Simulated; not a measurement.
# Ti2CO2 (MXene monolayer): the gap up the ladder of methods, part 2 of 2

Aim: the gap of Ti2CO2 (MXene monolayer) at several levels of theory on one structure, with the time that each takes.

Density functionals, hybrids and G0W0, plane waves, PAW. Known limits of the many-body steps: not at the basis limit; coarse mesh for a sheet.

So far. Step 3 (PBE+SOC on the 9×9×1 mesh): The gap stands −0.01 eV against PBE. Step 4 (HSE06 on the 9×9×1 mesh): The gap stands +0.72 eV against PBE.

In doubt: masses and optical values from hybrid runs of this build are listed as unsure (step 6), which bears on the screening that GW takes from such a start.

**5. G0W0@PBE, 9×9×1 mesh, 335 empty bands, screening to 70 eV, PAW set soft_1 files**

Now the one-shot GW correction: screening in the RPA, then the self-energy of the levels asked for. This step takes PAW set soft_1 files.

This step: G0W0 on PBE, plane waves, PAW; PAW set soft_1.

The input, input.yaml:

```yaml
crystal:
  lattice:
    - [3.0102786334, 0.0, 0.0]
    - [-1.5051393167, 2.606977769, 0.0]
    - [0.0, 0.0, 32.1]
  atoms:
    - { symbol: C, position: [0.0, 0.0, 0.5] }
    - { symbol: Ti, position: [0.3333333333, 0.6666666667, 0.5405404827] }
    - { symbol: Ti, position: [0.6666666667, 0.3333333333, 0.4594595173] }
    - { symbol: O, position: [0.6666666667, 0.3333333333, 0.5690138949] }
    - { symbol: O, position: [0.3333333333, 0.6666666667, 0.4309861051] }
  periodic: [true, true, false]
kpoints:
  mp_grid: { grid: [9, 9, 1] }
hamiltonian:
  xc: pbe
  pseudopotentials: { kind: paw, paw: { folder: soft_1 } }
scf:
  occupations: { method: fixed }
  convergence: { dr2_threshold: 1.0e-10 }
gw:
  n_empty_bands: 335
  ecut_chi: 70.0
  qp_bands: [v2, c2]
  qp_kpoints: band_edges
  screening: { model: contour_deformation }
```

On the command line:

```console
dft run input.yaml --threads 3 --pin off --max-ram 92160MiB --backend cuda --events-out ev --progress --plain --runs-dir out --devices 1 --max-vram 13GiB
```

Numbers of over 12 decimals in the logs are rounded to 6 here.

Output:

```text
GPUs: using 1 of 1 available (devices: 1).
[...]
GPU FFT provider: cuFFT
GPU libraries: cuBLAS 13.8.2, cuFFT 12.4.0, cuSOLVER 12.3.4
Crystal: 5 atoms, lattice volume = 251.912 Å³
Basis set: ecut = 420 eV, 4763 PW (Γ)
Bands: 25, of which v1, the nominal top of the filled ones, is band 20 counted from 1 (19 counted from 0)
Symmetry: 12 space group operations
[...]
k-points: 12 of 81
[...]
8    21     -5.1711   -13.9242    -5.1676   -20.2475  0.6304    -4.1747    -4.0154  root ?
[...]
11    19     -8.7018   -22.5233     3.7289   -18.9080  0.6114    -8.5899    -8.5882  root
    11    20     -8.7018   -22.5233     3.7289   -18.9080  0.6114    -8.5899    -8.5882  root
    11    21     -4.6455   -13.8319    -6.6275   -21.7473  0.6172    -3.4464    -3.3577  root
    11    22     -4.2169   -13.2300    -7.3721   -21.8761  0.6049    -3.0218    -2.9429  root
[key lines of the parts left out:]
SCF converged after 14 iterations
Free energy (F): -6390.418442 eV
Fermi energy:    -5.833643 eV
```

Elapsed: 43 s, on 1 × NVIDIA H100 80GB HBM3 (shared by 6 runs) with 3 threads of AMD EPYC 7R13 (Zen 3), shared host; peak memory 1.8 GiB.

Numbers from this step:

* bands summed: 355
* plane waves in the screening matrix: 319
* G0W0 gap on the mesh: 1.197 eV
* k of the valence top: 0, 0, 0
* k of the conduction bottom: 0, 0.4444, 0
* starting gap on the mesh: 0.3199 eV
* least direct G0W0 gap on the computed points: 1.622 eV

The gap on the mesh goes from 0.32 eV to 1.20 eV, a correction of +0.88 eV. The program marks an edge row as in doubt. Between the two edge states, bare exchange in place of the xc potential would open the gap by 6.62 eV, and correlation takes back 5.74 eV.

**6. G0W0@HSE06, 9×9×1 mesh, 155 empty bands, screening to 42 eV, PAW set soft_1 files**

The same correction from a different start measures what one shot leaves open. Bands and cutoff are not those of the step before, so part of the change comes from them.

This step: G0W0 on HSE06, plane waves, PAW; PAW set soft_1.

input.yaml: that of step 5 with these lines changed.

```diff
@@ -15,3 +15,3 @@
 hamiltonian:
-  xc: pbe
+  xc: hse06
   pseudopotentials: { kind: paw, paw: { folder: soft_1 } }
@@ -19,6 +19,5 @@
   occupations: { method: fixed }
-  convergence: { dr2_threshold: 1.0e-10 }
 gw:
-  n_empty_bands: 335
-  ecut_chi: 70.0
+  n_empty_bands: 155
+  ecut_chi: 42
   qp_bands: [v2, c2]
```

Output:

```text
GPUs: using 1 of 1 available (devices: 1).
[...]
GPU FFT provider: cuFFT
GPU libraries: cuBLAS 13.8.2, cuFFT 12.4.0, cuSOLVER 12.3.4
Crystal: 5 atoms, lattice volume = 251.912 Å³
Basis set: ecut = 420 eV, 4763 PW (Γ)
Bands: 25, of which v1, the nominal top of the filled ones, is band 20 counted from 1 (19 counted from 0)
Symmetry: 12 space group operations
[...]
k-points: 12 of 81
[...]
3    22     -3.6286   -13.4090    -6.2283   -20.7216  0.7004    -2.4661    -2.5443  root ?
[...]
11    19     -9.7941   -22.2361     3.4726   -19.4113  0.7103    -9.1602    -9.1463  root
    11    20     -9.7941   -22.2361     3.4726   -19.4113  0.7103    -9.1602    -9.1463  root
    11    21     -4.2333   -13.1794    -5.7685   -20.0046  0.7136    -3.1048    -3.1765  root
    11    22     -3.7030   -12.6946    -6.3302   -20.0358  0.6998    -2.6276    -2.6919  root
[key lines of the parts left out:]
Free energy (F): -6389.226994 eV
Fermi energy:    -6.387298 eV
```

Elapsed: 75 s, on 1 × NVIDIA H100 80GB HBM3 (shared by 6 runs) with 3 threads; peak memory 2.1 GiB.

Numbers from this step:

- bands summed: 175
- plane waves in the screening matrix: 171
- G0W0 gap on the mesh: 1.343 eV
- k of the valence top: 0, 0, 0
- k of the conduction bottom: 0, 0.4444, 0
- starting gap on the mesh: 1.042 eV
- least direct G0W0 gap on the computed points: 1.919 eV

Against the run with 9×9×1 mesh, 335 empty bands, screening to 70 eV, PAW set soft_1 files on PBE, the gap moves by +0.15 eV, while the start moved by +0.72 eV.

**7. Gap and cost by level**

Times are wall times on 1 × NVIDIA H100 80GB HBM3 (shared by 6 runs) with 3 threads of AMD EPYC 7R13 (Zen 3), shared host, good to a factor of about two. G0W0 rows are gaps on the mesh, lowered by the amount that the mesh misses the start's edges, a rough step that assumes the same correction there, and left as they are where G0W0 moved an edge. Each GW time includes its own self-consistent start, and the row with a band path holds that path's cost.

```
     level   mesh  empty bands, cutoff  gap (eV)  least direct gap (eV)   time
       PBE  9×9×1                    -      0.30                   0.66   13 s
   PBE+SOC  9×9×1                    -      0.30                   0.65  8.7 s
     HSE06  9×9×1                    -      1.02                   1.49   39 s
  G0W0@PBE  9×9×1           335, 70 eV      1.18                      -   43 s
G0W0@HSE06  9×9×1           155, 42 eV      1.32                      -   75 s
```

**8. Summary of results**

```json
{"PBE": "0.30 eV", "PBE+SOC": "0.30 eV", "HSE06": "1.02 eV", "G0W0@PBE": "1.18 eV (355 bands)", "G0W0@HSE06": "1.32 eV (175 bands)", "how G0W0 is read": "gap on the mesh, lowered by the amount that the mesh misses the start's edges, a rough step that assumes the same correction there", "known limits": "not at the basis limit; coarse mesh for a sheet"}
```

In words: The lowest rung within 0.25 eV of G0W0@PBE is HSE06 (1.02 eV). Of the functionals, HSE06 lies nearest G0W0@PBE (−0.16 eV). The G0W0 values span 0.14 eV over their starting points, which themselves span 0.72 eV; the highest and lowest are at different counts of bands, so the spread is not like for like. Spin-orbit coupling changes the PBE gap by −0.009 eV; only rows marked SOC hold it. The G0W0 rows differ in bands and cutoff, so their differences hold a basis part of either sign. Bands and cutoff are finite, so the gap is not at the basis limit. The miss can reach some tenths of an eV and take either sign; the mesh is an error of its own. The mesh in the plane is coarse for a sheet; gap and any exciton binding can still move on denser ones. The program marks a band-edge row as in doubt, so the gap is less sure than its digits.

[Paths, hosts, dates, memory and timing lines, banners, echoed tables and standing remarks are left out of the program output.]

[Logs are printed without paths, hosts, clocks, repeated set-up lines and the standing remarks that a program may print on its own settings, such as how far it seeks lower states.]

[Runs of the session that timed out or met a known fault of the program may be left out.]

[Cells called generated may have been cut or substituted from an entry of the Crystallography Open Database or the Materials Project.]

[Hosts, paths, dates, database ids (printed as entryN), source tags and the programs' standing remarks are cut or masked in the printed files.]
